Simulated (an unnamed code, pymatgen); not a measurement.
## Powder patterns of SbIrO4 with pymatgen

Wanted: positions, intensities and indices of the lines of SbIrO4. A made-up structure: cell and coordinates come from a PBEsol relaxation of a made-up starting structure.

Library: pymatgen 2026.9.24; kinematic powder neutron diffraction, constant wavelength, bound coherent scattering lengths of natural elements, Lorentz factor 1/(sin² θ cos θ), nuclear scattering alone.

## Run 1: neutrons of λ = 1.909 Å (absorption by Ir left out)

Contents of sample.cif:

```cif
data_sample
_cell_length_a 4.00461
_cell_length_b 4.00461
_cell_length_c 9.77481
_cell_angle_alpha 90.0000
_cell_angle_beta 90.0000
_cell_angle_gamma 90.0000
_space_group_name_H-M_alt 'I-4m2'
_space_group_IT_number 119
loop_
_space_group_symop_operation_xyz
  'x,y,z'
  'y,-x,-z'
  '-x,-y,z'
  '-y,x,-z'
  '-x,y,z'
  '-y,-x,-z'
  'x,-y,z'
  'y,x,-z'
  'x+1/2,y+1/2,z+1/2'
  'y+1/2,-x+1/2,-z+1/2'
  '-x+1/2,-y+1/2,z+1/2'
  '-y+1/2,x+1/2,-z+1/2'
  '-x+1/2,y+1/2,z+1/2'
  '-y+1/2,-x+1/2,-z+1/2'
  'x+1/2,-y+1/2,z+1/2'
  'y+1/2,x+1/2,-z+1/2'
loop_
_atom_site_label
_atom_site_type_symbol
_atom_site_fract_x
_atom_site_fract_y
_atom_site_fract_z
_atom_site_occupancy
  Ir1 Ir 0.000000 0.000000 0.000000 1
  Sb1 Sb 0.000000 0.500000 0.250000 1
  O1 O 0.500000 0.500000 0.29525 1
  O2 O 0.000000 0.500000 0.46458 1
```

run.py:

```python
from pymatgen.analysis.diffraction.neutron import NDCalculator
from pymatgen.io.cif import CifParser

s = CifParser("sample.cif", occupancy_tolerance=1.01).parse_structures(primitive=False)[0]
print(s.composition.formula, "|", len(s), "sites | density %.3f g/cm^3" % s.density)
calc = NDCalculator(wavelength=1.909)
pat = calc.get_pattern(s, two_theta_range=(5, 90))
from math import pi
print("  2theta        Q        d        I  hkl")
for tt, d, i, hkls in zip(pat.x, pat.d_hkls, pat.y, pat.hkls):
    if i >= 0.1:
        print(f"{tt:8.3f} {2 * pi / d:8.4f} {d:8.4f} {i:8.2f}  " + " ".join("(" + " ".join(map(str, h["hkl"])) + ")x%d" % h["multiplicity"] for h in hkls))
```

```console
$ python run.py
```

```text
Sb2 Ir2 O8 | 12 sites | density 8.008 g/cm^3
  2theta        Q        d        I  hkl
  22.524   1.2856   4.8874     5.44  (0 0 2)x2
  29.853   1.6956   3.7057   100.00  (1 0 1)x8
  39.398   2.2189   2.8317     2.94  (1 1 0)x4
  44.378   2.4860   2.5274     1.14  (1 0 3)x8
  45.855   2.5644   2.4502     2.97  (1 1 2)x8
  45.983   2.5712   2.4437    35.53  (0 0 4)x2
  56.940   3.1380   2.0023    96.42  (2 0 0)x4
  62.016   3.3911   1.8528     3.58  (2 0 2)x8
  62.120   3.3962   1.8500     0.74  (1 1 4)x8
  65.618   3.5668   1.7616    51.96  (2 1 1)x16
  65.820   3.5765   1.7568    74.44  (1 0 5)x8
  71.732   3.8568   1.6291     1.93  (0 0 6)x2
  74.915   4.0034   1.5695     1.03  (2 1 3)x16
  76.091   4.0568   1.5488    66.74  (2 0 4)x8
  84.777   4.4378   1.4158    57.38  (2 2 0)x4
  85.054   4.4495   1.4121    16.65  (1 1 6)x8
  89.155   4.6202   1.3599     2.32  (2 2 2)x8
```

Time and hardware: 1.3 s on 4 threads of Arm Neoverse V1 (shared host), peak memory 0.2 GiB.

17 lines are printed; the strongest is 101 at 29.85° (d = 3.706 Å).

## Run 2: neutrons of λ = 1.909 Å (absorption by Ir left out)

Changes to sample.cif:

```diff
@@ -35 +35 @@
-  Ir1 Ir 0.000000 0.000000 0.000000 1
+  Ir1 Ir 0.000000 0.000000 0.000000 0.7
```

```console
$ python run.py
```

```text
Sb2 Ir1.4 O8 | 12 sites | density 6.786 g/cm^3
  2theta        Q        d        I  hkl
  22.524   1.2856   4.8874     1.32  (0 0 2)x2
  29.853   1.6956   3.7057    85.64  (1 0 1)x8
  39.398   2.2189   2.8317     0.49  (1 1 0)x4
  44.378   2.4860   2.5274     1.01  (1 0 3)x8
  45.855   2.5644   2.4502    11.51  (1 1 2)x8
  45.983   2.5712   2.4437    34.37  (0 0 4)x2
  56.940   3.1380   2.0023   100.00  (2 0 0)x4
  62.016   3.3911   1.8528     0.87  (2 0 2)x8
  65.618   3.5668   1.7616    44.50  (2 1 1)x16
  65.820   3.5765   1.7568    75.34  (1 0 5)x8
  71.732   3.8568   1.6291     1.03  (0 0 6)x2
  74.915   4.0034   1.5695     0.90  (2 1 3)x16
  76.091   4.0568   1.5488    64.56  (2 0 4)x8
  84.777   4.4378   1.4158    59.51  (2 2 0)x4
  85.054   4.4495   1.4121    12.70  (1 1 6)x8
  89.155   4.6202   1.3599     0.56  (2 2 2)x8
```

It took 1.4 s on 4 threads of Arm Neoverse V1, on a shared host, peak memory 0.2 GiB.

16 lines are printed; the strongest is 200 at 56.94° (d = 2.002 Å), with vacancies on the Ir site 1, x = 0.3.

**Reading.** The cell of run 1 is tetragonal, I-4m2. All indices obey h+k+l=2n, so the lattice is body-centred (I). The space group sets no further condition on zones or rows. Absences alone leave I4, I-4, I4/m, I422, I4mm, I-4m2, I-42m and I4/mmm; intensities must choose among them.

[Logs are printed without paths, hosts, clocks, repeated set-up lines and the standing remarks that a program may print on its own settings, such as how far it seeks lower states.]

[A formula made up here can match a known compound.]
